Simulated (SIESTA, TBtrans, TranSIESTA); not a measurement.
# two Ca(100) faces with their outer planes 3.7 Å apart: electron transport, part 3 of 3

Wanted: T(E) and the current-voltage curve of two Ca(100) faces with their outer planes 3.7 Å apart. The current runs along the third cell vector; the first and last atoms are layers of the leads.

SIESTA 5.4.2, TranSIESTA 5.4.2 and TBtrans 5.4.2; PBE, numerical atomic orbitals (SZP), PseudoDojo norm-conserving files converted to PSML; Green functions with half-infinite leads (the session's first sound run).

So far, transmission at the Fermi level: step 4 (transmission at zero bias) 1.01. Also open channels of the lead: step 4 1.29.

## (6) Transmission and current under bias, bias -0.3 V

This step: PBE, numerical atomic orbitals (SZP), PseudoDojo norm-conserving files converted to PSML; open system by non-equilibrium Green functions (TBtrans 5.4.2).

The transmission is formed anew from the Hamiltonian under bias, and the current is its integral weighted by the difference of the leads' Fermi functions.

Contents of TBT.fdf:

```
TS.Voltage -0.3 eV
%block TBT.k
  14 0 0 0.0
  0 14 0 0.0
  0 0 1 0.0
%endblock TBT.k
%block TBT.Contour.line
  from -1.02 eV to 1.02 eV
  delta 0.04 eV
  method mid-rule
%endblock TBT.Contour.line
TBT.T.Bulk true
TBT.DOS.Gf true
TBT.T.Eig 0
TBT.Elecs.Eta 0.0001 eV
%include DEV.fdf
```

Command:

```bash
OMP_NUM_THREADS=1 mpirun -n 4 tbtrans TBT.fdf > main.tbt-0.3.out
```

Log:

```text
[set-up: chosen lines alone; mixer, timer, moment and ruler lines and repeats of a warning are left out throughout]
                           *  WELCOME TO TBtrans  *
reinit: Reading from file TBT.fdf
reinit: System Label: DEV
tbt: Number of transport k-points = 100
tbt: Electronic temperature (reference)             =  300.0000 K
tbt: Voltage                                        =   -0.3000 Volts
tbt:           >> Electrodes <<
tbt: >> Left
tbt:   Chemical shift                               =   -0.150000 eV
tbt:   Electronic temperature                       =  300.000000 K
tbt:   Electrode self-energy imaginary Eta          =  0.1000E-03 eV
tbt: >> Right
tbt:   Chemical shift                               =    0.150000 eV
tbt:   Electronic temperature                       =  300.000000 K
tbt:   Electrode self-energy imaginary Eta          =  0.1000E-03 eV
ts:              >> TBtrans contour <<
 Left principal cell is perfect!
 Right principal cell is perfect!
Region (4): [A]-device
  [ 5 -- 8 ]
  [ 1 -- 4 ]
  [ 5 -- 6 ]
  [ 9 -- 12 ]
  [ 7 -- 8 ]
Region (3): [TRI] device region
tbt: [memory] sum of electrode and sparse: 710.125 kB
tbt: Estimated file size of DEV.TBT.nc: 1.932 MB
[...]
Currents (ensure entire Fermi function window):
Left -> Right, V [V] / I [A]: -.300000     V / -.953871E-05 A
Left -> Right, V [V] / P [W]: -.300000     V / -.141109E-05 W
```

Run time: 8 s. Hardware: 4 MPI ranks of Arm Neoverse V1, shared host; peak memory 0.18 GiB.

This step gave:

- transmission at the Fermi level: 0.8414
- current: -1.91e-5 A, both spins

One spin; bias -0.3 V. Table of transmission by energy, zero at the mean Fermi level:

energy (eV), transmission and a bar from the least value:
```
   -1.000       0.74 ####
   -0.960       0.76 ######
   -0.880       0.75 #####
   -0.840       0.81 ###########
   -0.800       0.78 ########
   -0.720       0.76 ######
   -0.680       0.72 ##
   -0.640       0.70 
   -0.560       0.74 ####
   -0.520       0.73 ###
   -0.440       0.76 ######
   -0.400       0.78 ########
   -0.360       0.79 #########
   -0.280       0.77 #######
   -0.240       0.77 #######
   -0.200       0.77 #######
   -0.120       0.80 ##########
   -0.080       0.90 ####################
   -0.040       0.90 ####################
    0.000       0.84 ##############
    0.040       0.76 ######
    0.080       0.80 ##########
    0.120       0.81 ###########
    0.200       0.77 #######
    0.240       0.76 ######
    0.280       0.78 ########
    0.360       0.82 ############
    0.400       0.79 #########
    0.440       0.78 ########
    0.520       0.78 ########
    0.560       0.82 ############
    0.640       0.83 #############
    0.680       0.95 ########################
    0.720       0.95 #########################
    0.800       0.98 ###########################
    0.840       0.98 ###########################
    0.880       0.95 #########################
    0.960       0.95 ########################
    1.000       1.00 ##############################
```

The current is -19.1 μA for both spins, so I/V is 0.821 G0. TBtrans prints one spin, half of that. By hand: Landauer's sum over the window from -0.15 to 0.15 eV: T at five even points is 0.775, 0.901, 0.841, 0.791, 0.777, Simpson's rule gives a mean of 0.834, and I ≈ 77.48 µS × 0.834 × -0.3 V = -19.4 μA, with sharp Fermi edges.

## (7) The open system under bias, bias -0.6 V

This step: PBE, numerical atomic orbitals (SZP), PseudoDojo norm-conserving files converted to PSML; open system by non-equilibrium Green functions (TranSIESTA 5.4.2).

The bias moves on to -0.6 V from the last converged density.

Contents of DEV.fdf:

```
SystemLabel DEV
NumberOfAtoms 12
NumberOfSpecies 1
%block ChemicalSpeciesLabel
  1 20 Ca
%endblock ChemicalSpeciesLabel
LatticeConstant 1.0 Ang
%block LatticeVectors
  3.903229 0.000000 0.000000
  0.000000 3.903229 0.000000
  0.000000 0.000000 34.060000
%endblock LatticeVectors
AtomicCoordinatesFormat Ang
%block AtomicCoordinatesAndAtomicSpecies
  0.000000 0.000000 1.380000 1
  1.951615 1.951615 4.140000 1
  0.000000 0.000000 6.900000 1
  1.951615 1.951615 9.660000 1
  0.000000 0.000000 12.420000 1
  1.951615 1.951615 15.180000 1
  0.000000 0.000000 18.880000 1
  1.951615 1.951615 21.640000 1
  0.000000 0.000000 24.400000 1
  1.951615 1.951615 27.160000 1
  0.000000 0.000000 29.920000 1
  1.951615 1.951615 32.680000 1
%endblock AtomicCoordinatesAndAtomicSpecies
XC.Functional GGA
XC.Authors PBE
PAO.BasisSize SZP
PAO.EnergyShift 0.01 Ry
PAO.SplitNorm 0.15
Mesh.Cutoff 300 Ry
ElectronicTemperature 300 K
Spin non-polarized
MaxSCFIterations 120
SCF.MustConverge true
SCF.DM.Tolerance 0.002
SCF.H.Tolerance 0.03 eV
TS.SCF.DM.Tolerance 0.0001
TS.SCF.H.Tolerance 3.675e-04 Ry
SCF.Mixer.Method Pulay
SCF.Mixer.Weight 0.05
SCF.Mixer.History 4
WriteMullikenPop 1
%block kgrid.MonkhorstPack
  8 0 0 0.0
  0 8 0 0.0
  0 0 2 0.0
%endblock kgrid.MonkhorstPack
%block TS.Elecs
  Left
  Right
%endblock TS.Elecs
%block TS.Elec.Left
  HS ELEC.TSHS
  DM-init bulk
  chemical-potential Left
  semi-inf-direction -A3
  electrode-position 1
  bulk true
  Eta 0.0001 eV
  Out-of-core true
  tbt.Out-of-core false
%endblock TS.Elec.Left
%block TS.Elec.Right
  HS ELEC.TSHS
  DM-init bulk
  chemical-potential Right
  semi-inf-direction +A3
  electrode-position end -1
  bulk true
  Eta 0.0001 eV
  Out-of-core true
  tbt.Out-of-core false
%endblock TS.Elec.Right
%block TS.ChemPots
  Left
  Right
%endblock TS.ChemPots
%block TS.ChemPot.Left
  mu V/2
  contour.eq
    begin
      C-Left
      T-Left
    end
%endblock TS.ChemPot.Left
%block TS.Contour.C-Left
  part circle
  from -70.0 eV + V/2 to -10 kT + V/2
  points 40
  method g-legendre
%endblock TS.Contour.C-Left
%block TS.Contour.T-Left
  part tail
  from prev to inf
  points 10
  method g-fermi
%endblock TS.Contour.T-Left
%block TS.ChemPot.Right
  mu -V/2
  contour.eq
    begin
      C-Right
      T-Right
    end
%endblock TS.ChemPot.Right
%block TS.Contour.C-Right
  part circle
  from -70.0 eV - V/2 to -10 kT - V/2
  points 40
  method g-legendre
%endblock TS.Contour.C-Right
%block TS.Contour.T-Right
  part tail
  from prev to inf
  points 10
  method g-fermi
%endblock TS.Contour.T-Right
TS.Elecs.Neglect.Principal true
TS.Contours.Eq.Pole 2.5 eV
%block TS.Contours.nEq
  neq
%endblock TS.Contours.nEq
%block TS.Contour.nEq.neq
  part line
  from -|V|/2 - 5 kT to |V|/2 + 5 kT
  delta 0.02 eV
  method mid-rule
%endblock TS.Contour.nEq.neq
Diag.ParallelOverK true
SaveElectrostaticPotential true
DM.UseSaveDM true
SolutionMethod transiesta
TS.Voltage -0.6 eV
TS.SCF.dQ.Converge false
TS.Contours.nEq.Eta 0.005 eV
```

Command:

```bash
OMP_NUM_THREADS=1 mpirun -n 4 siesta DEV.fdf > main.scf-0.6.out
```

Log:

```text
[...]
initatomlists: Number of atoms, orbitals, and projectors:     12    96   216
siesta: k-grid: Number of k-points = 77
ts: Voltage                                         =   -0.6000 Volts
Attempting to read DM, EDM from TSDE file... Succeeded...
InitMesh: MESH = 48 x 48 x 360 = 829440
[...]
iscf     Eharris(eV)        E_KS(eV)     FreeEng(eV)     dDmax    Ef(eV) dHmax(eV)
[...]
ts-scf:   12   -16178.219863   -16178.218655   -16178.218655  0.000125 -3.193087  0.005907
ts-q:    39.519    39.536     0.466    39.536     0.480  0.594E-03
[...]
ts-scf:   14   -16178.224880   -16178.223015   -16178.223015  0.000172 -3.193087  0.003363
ts-q:    39.519    39.536     0.466    39.536     0.480  0.716E-03
ts-scf:   15   -16178.223658   -16178.223337   -16178.223337  0.000039 -3.193087  0.002465
[...]
SCF Convergence by DM+H criterion
max |DM_out - DM_in|         :     0.0000389286
max |H_out - H_in|      (eV) :     0.0024652977
     Q(TS) - Q(dev)          :     0.0007156482
SCF cycle converged after 15 iterations
Total charge                  [Q]  :    120.00072
Excess charge                [dQ]  :  7.15648E-04
siesta:         Total =  -12624.306357
siesta:         Fermi =      -3.193087
Job completed
```

Elapsed: 26 s, on 4 MPI ranks; peak memory 0.88 GiB.

Electrostatic, planar mean. Potential energy less that at 0 V, bias -0.6 V against z:

```tsv
z (Å)	potential energy less that at 0 V, bias -0.6 V (eV)
0	-0.300
2	-0.309
4	-0.317
6	-0.325
8	-0.332
10	-0.313
12	-0.204
14	-0.0876
16	-0.0686
18	0.0393
20	0.0234
22	0.0862
24	0.308
26	0.344
28	0.333
30	0.322
32	0.312
```

The open region is not held to a fixed charge; it ends 7.2e-4 electron over neutrality, which is small. Over a third of the bias falls in the electrode layers or within 2 Å of them; a longer scattering region was not tried.

## (8) Transmission and current under bias, bias -0.6 V

This step: PBE, numerical atomic orbitals (SZP), PseudoDojo norm-conserving files converted to PSML; open system by non-equilibrium Green functions (TBtrans 5.4.2).

TBT.fdf: that of step 6 with these lines changed.

```diff
@@ -1,2 +1,2 @@
-TS.Voltage -0.3 eV
+TS.Voltage -0.6 eV
 %block TBT.k
```

Command:

```bash
OMP_NUM_THREADS=1 mpirun -n 4 tbtrans TBT.fdf > main.tbt-0.6.out
```

Log:

```text
[set-up: chosen lines alone; mixer, timer, moment and ruler lines and repeats of a warning are left out throughout]
                           *  WELCOME TO TBtrans  *
reinit: Reading from file TBT.fdf
reinit: System Label: DEV
tbt: Number of transport k-points = 100
tbt: Electronic temperature (reference)             =  300.0000 K
tbt: Voltage                                        =   -0.6000 Volts
tbt:           >> Electrodes <<
tbt: >> Left
tbt:   Chemical shift                               =   -0.300000 eV
[...]
tbt:   Chemical shift                               =    0.300000 eV
tbt:   Electronic temperature                       =  300.000000 K
tbt:   Electrode self-energy imaginary Eta          =  0.1000E-03 eV
ts:              >> TBtrans contour <<
 Left principal cell is perfect!
 Right principal cell is perfect!
Region (4): [A]-device
  [ 5 -- 8 ]
  [ 1 -- 4 ]
  [ 5 -- 6 ]
  [ 9 -- 12 ]
  [ 7 -- 8 ]
Region (3): [TRI] device region
tbt: [memory] sum of electrode and sparse: 710.125 kB
tbt: Estimated file size of DEV.TBT.nc: 1.932 MB
[...]
Currents (ensure entire Fermi function window):
Left -> Right, V [V] / I [A]: -.600000     V / -.163281E-04 A
Left -> Right, V [V] / P [W]: -.600000     V / -.477078E-05 W
```

Elapsed: 8.1 s, on 4 MPI ranks; peak memory 0.19 GiB.

One spin; bias -0.6 V. Table of transmission by energy, zero at the mean Fermi level:

energy (eV), transmission and a bar from the least value:
```
   -1.000      0.781 ##################
   -0.920      0.796 ###################
   -0.880      0.799 ###################
   -0.800      0.772 #################
   -0.720      0.782 ##################
   -0.600      0.714 ###########
   -0.520      0.750 ###############
   -0.440      0.706 ##########
   -0.320      0.832 #######################
   -0.240      0.810 #####################
   -0.160      0.750 ###############
   -0.040      0.637 ###
    0.000      0.630 ##
    0.040      0.607 
    0.160      0.648 ####
    0.240      0.738 #############
    0.320      0.759 ###############
    0.440      0.768 ################
    0.520      0.797 ###################
    0.600      0.853 #########################
    0.680      0.891 #############################
    0.720      0.875 ###########################
    0.800      0.804 ####################
    0.880      0.903 ##############################
    0.920      0.876 ###########################
    1.000      0.887 ############################
```

The current is -32.7 μA for both spins, so I/V is 0.702 G0. TBtrans prints one spin, half of that. By hand: Landauer's sum over the window from -0.3 to 0.3 eV: T at five even points is 0.830, 0.738, 0.630, 0.656, 0.749, Simpson's rule gives a mean of 0.701, and I ≈ 77.48 µS × 0.701 × -0.6 V = -32.6 μA, with sharp Fermi edges.

## (9) Self-consistent junction under bias, bias -0.9 V

This step: PBE, numerical atomic orbitals (SZP), PseudoDojo norm-conserving files converted to PSML; open system by non-equilibrium Green functions (TranSIESTA 5.4.2).

The bias moves on to -0.9 V from the last converged density.

DEV.fdf: that of step 7 with these lines changed.

```diff
@@ -135,3 +135,3 @@
 SolutionMethod transiesta
-TS.Voltage -0.6 eV
+TS.Voltage -0.9 eV
 TS.SCF.dQ.Converge false
```

Command:

```bash
OMP_NUM_THREADS=1 mpirun -n 4 siesta DEV.fdf > main.scf-0.9.out
```

Log:

```text
[...]
initatomlists: Number of atoms, orbitals, and projectors:     12    96   216
siesta: k-grid: Number of k-points = 77
ts: Voltage                                         =   -0.9000 Volts
Attempting to read DM, EDM from TSDE file... Succeeded...
InitMesh: MESH = 48 x 48 x 360 = 829440
[...]
iscf     Eharris(eV)        E_KS(eV)     FreeEng(eV)     dDmax    Ef(eV) dHmax(eV)
[...]
ts-scf:   14   -16178.291231   -16178.293461   -16178.293461  0.000117 -3.193087  0.008619
ts-q:    39.559    39.536     0.450    39.536     0.455 -0.909E-03
[...]
ts-scf:   16   -16178.295546   -16178.295052   -16178.295052  0.000144 -3.193087  0.003295
ts-q:    39.559    39.536     0.450    39.536     0.454 -0.890E-03
ts-scf:   17   -16178.294768   -16178.294919   -16178.294919  0.000035 -3.193087  0.002568
[...]
SCF Convergence by DM+H criterion
max |DM_out - DM_in|         :     0.0000347089
max |H_out - H_in|      (eV) :     0.0025679437
     Q(TS) - Q(dev)          :    -0.0008903065
SCF cycle converged after 17 iterations
Total charge                  [Q]  :    119.99911
Excess charge                [dQ]  : -8.90306E-04
siesta:         Total =  -12624.377939
siesta:         Fermi =      -3.193087
Job completed
```

Run time: 31 s. Hardware: 4 MPI ranks; peak memory 0.9 GiB.

Electrostatic, planar mean. Potential energy less that at 0 V, bias -0.9 V against z:

```tsv
z (Å)	potential energy less that at 0 V, bias -0.9 V (eV)
0	-0.450
1	-0.455
2	-0.461
3	-0.467
4	-0.474
5	-0.480
6	-0.488
7	-0.495
8	-0.503
9	-0.508
10	-0.476
11	-0.408
12	-0.327
13	-0.206
14	-0.165
15	-0.193
16	-0.131
17	-0.0360
18	-0.00629
19	-0.0265
20	-0.102
21	-0.130
22	0.0244
23	0.255
24	0.417
25	0.476
26	0.480
27	0.478
28	0.476
29	0.473
30	0.470
31	0.466
32	0.462
33	0.458
```

The open region is not held to a fixed charge; it ends 8.9e-4 electron under neutrality, which is small. Over a third of the bias falls in the electrode layers or within 2 Å of them; a longer scattering region was not tried.

## (10) Comparing the runs

Results by setting:

```tsv
bias (V)	excess charge of the open region (e)
-0.9	-8.90e-4
-0.6	7.16e-4
-0.3	8.60e-4
```

The runs together. The potential energy less that at 0 V by z:

```tsv
z (Å)	-0.9 (eV)	-0.6 (eV)	-0.3 (eV)
0	-0.450	-0.300	-0.150
1	-0.455	-0.305	-0.152
2	-0.461	-0.309	-0.153
3	-0.467	-0.313	-0.155
4	-0.474	-0.317	-0.156
5	-0.480	-0.321	-0.157
6	-0.488	-0.325	-0.158
7	-0.495	-0.329	-0.158
8	-0.503	-0.332	-0.159
9	-0.508	-0.333	-0.158
10	-0.476	-0.313	-0.150
11	-0.408	-0.265	-0.127
12	-0.327	-0.204	-0.0894
13	-0.206	-0.121	-0.0344
14	-0.165	-0.0876	-0.00608
15	-0.193	-0.101	-0.0150
16	-0.131	-0.0686	-0.0122
17	-0.0360	-0.00421	0.0157
18	-0.00629	0.0393	0.0456
19	-0.0265	0.0539	0.0618
20	-0.102	0.0234	0.0541
21	-0.130	0.00973	0.0501
22	0.0244	0.0862	0.0747
23	0.255	0.208	0.114
24	0.417	0.308	0.156
25	0.476	0.346	0.175
26	0.480	0.344	0.173
27	0.478	0.338	0.170
28	0.476	0.333	0.167
29	0.473	0.327	0.163
30	0.470	0.322	0.160
31	0.466	0.317	0.158
32	0.462	0.312	0.155
33	0.458	0.307	0.153
```

## (11) Transmission and current under bias, bias -0.9 V

This step: PBE, numerical atomic orbitals (SZP), PseudoDojo norm-conserving files converted to PSML; open system by non-equilibrium Green functions (TBtrans 5.4.2).

TBT.fdf: that of step 8 with these lines changed.

```diff
@@ -1,2 +1,2 @@
-TS.Voltage -0.6 eV
+TS.Voltage -0.9 eV
 %block TBT.k
```

Command:

```bash
OMP_NUM_THREADS=1 mpirun -n 4 tbtrans TBT.fdf > main.tbt-0.9.out
```

Log:

```text
[set-up: chosen lines alone; mixer, timer, moment and ruler lines and repeats of a warning are left out throughout]
                           *  WELCOME TO TBtrans  *
reinit: Reading from file TBT.fdf
reinit: System Label: DEV
tbt: Number of transport k-points = 100
tbt: Electronic temperature (reference)             =  300.0000 K
tbt: Voltage                                        =   -0.9000 Volts
tbt:           >> Electrodes <<
tbt: >> Left
tbt:   Chemical shift                               =   -0.450000 eV
[...]
tbt:   Chemical shift                               =    0.450000 eV
tbt:   Electronic temperature                       =  300.000000 K
tbt:   Electrode self-energy imaginary Eta          =  0.1000E-03 eV
ts:              >> TBtrans contour <<
 Left principal cell is perfect!
 Right principal cell is perfect!
Region (4): [A]-device
  [ 5 -- 8 ]
  [ 1 -- 4 ]
  [ 5 -- 6 ]
  [ 9 -- 12 ]
  [ 7 -- 8 ]
Region (3): [TRI] device region
tbt: [memory] sum of electrode and sparse: 710.125 kB
tbt: Estimated file size of DEV.TBT.nc: 1.932 MB
[...]
Currents (ensure entire Fermi function window):
Left -> Right, V [V] / I [A]: -.900000     V / -.231574E-04 A
Left -> Right, V [V] / P [W]: -.900000     V / -.103402E-04 W
```

The job ended after 8.1 s (4 MPI ranks; peak memory 0.19 GiB).

One spin; bias -0.9 V. Transmission against energy, zero at the mean Fermi level:

```tsv
energy (eV)	transmission
-1.000	0.721
-0.920	0.708
-0.880	0.731
-0.800	0.724
-0.720	0.755
-0.640	0.803
-0.600	0.798
-0.520	0.782
-0.480	0.801
-0.440	0.777
-0.360	0.744
-0.320	0.708
-0.240	0.694
-0.160	0.665
-0.120	0.627
-0.040	0.586
0.000	0.598
0.040	0.609
0.120	0.559
0.160	0.593
0.240	0.680
0.320	0.640
0.360	0.667
0.440	0.788
0.520	0.864
0.600	0.813
0.640	0.782
0.680	0.845
0.720	0.803
0.800	0.763
0.880	0.789
0.920	0.773
1.000	0.820
```

The current is -46.3 μA for both spins, so I/V is 0.664 G0. TBtrans prints one spin, half of that. By hand: Landauer's sum over the window from -0.45 to 0.45 eV: T at five even points is 0.783, 0.690, 0.598, 0.672, 0.802, Simpson's rule gives a mean of 0.686, and I ≈ 77.48 µS × 0.686 × -0.9 V = -47.8 μA, with sharp Fermi edges.

## (12) Comparing the runs

The runs compared:

```tsv
bias (V)	current (A, both spins)
-0.9	-4.63e-5
-0.6	-3.27e-5
-0.3	-1.91e-5
```

The runs together. Table of transmission by energy, zero at the mean Fermi level:

```tsv
energy (eV)	-0.9	-0.6	-0.3
-1.000	0.721	0.781	0.743
-0.960	0.731	0.788	0.756
-0.880	0.731	0.799	0.747
-0.840	0.738	0.790	0.808
-0.800	0.724	0.772	0.784
-0.720	0.755	0.782	0.758
-0.680	0.791	0.745	0.723
-0.640	0.803	0.722	0.700
-0.560	0.775	0.675	0.741
-0.520	0.782	0.750	0.729
-0.480	0.801	0.757	0.737
-0.440	0.777	0.706	0.758
-0.400	0.741	0.780	0.777
-0.360	0.744	0.806	0.794
-0.280	0.640	0.828	0.768
-0.240	0.694	0.810	0.774
-0.200	0.683	0.758	0.773
-0.120	0.627	0.703	0.797
-0.080	0.607	0.671	0.901
-0.040	0.586	0.637	0.898
0.000	0.598	0.630	0.841
0.040	0.609	0.607	0.759
0.080	0.604	0.674	0.796
0.120	0.559	0.678	0.808
0.200	0.659	0.655	0.766
0.240	0.680	0.738	0.756
0.280	0.669	0.739	0.784
0.360	0.667	0.759	0.816
0.400	0.755	0.742	0.786
0.440	0.788	0.768	0.779
0.520	0.864	0.797	0.782
0.560	0.834	0.836	0.817
0.640	0.782	0.879	0.830
0.680	0.845	0.891	0.946
0.720	0.803	0.875	0.953
0.800	0.763	0.804	0.977
0.840	0.762	0.897	0.977
0.880	0.789	0.903	0.952
0.960	0.780	0.882	0.945
1.000	0.820	0.887	1.00
```

## (13) The I-V curve

This step: PBE, numerical atomic orbitals (SZP), PseudoDojo norm-conserving files converted to PSML; open system by non-equilibrium Green functions (SIESTA post-processed).

The currents of all voltages are gathered, beside the estimate that a fixed zero-bias T(E) would give.

Current through one cell, both spins against bias:

```tsv
bias (V)	self-consistent (μA)	from the zero-bias transmission (μA)
0.000	0	0
-0.300	-19.1	-22.9
-0.600	-32.7	-44.7
-0.900	-46.3	-65.2
```

## (14) Summary of results

```json
{
 "conductance, first run": "1.00 G₀",
 "current at -0.9 V, first run": "-46.3 μA"
}
```

What this shows: The junction conducts 1.00 G0 at zero bias and carries -46.3 μA at -0.9 V. The junction passes 77 % of what the lead's channels allow. At -0.9 V the self-consistent current is 0.71 times what the zero-bias transmission gives. The geometry stands as built, unrelaxed; at zero bias the first case bears forces up to 0.81 eV/Å on atoms away from the electrode layers. The transverse mesh and the energy step were not refined, so the conductance is not shown to be converged. TranSIESTA warns that the electrodes have fewer than the 20 k-points along the current that it recommends.

[Logs are printed without paths, hosts, clocks, repeated set-up lines and the standing remarks that a program may print on its own settings, such as how far it seeks lower states.]

[Hosts, paths, dates, database ids (printed as entryN), source tags and the programs' standing remarks are cut or masked in the printed files.]

[The hand estimate by Mott's formula is printed only where it lies within 25 % of the full integral.]
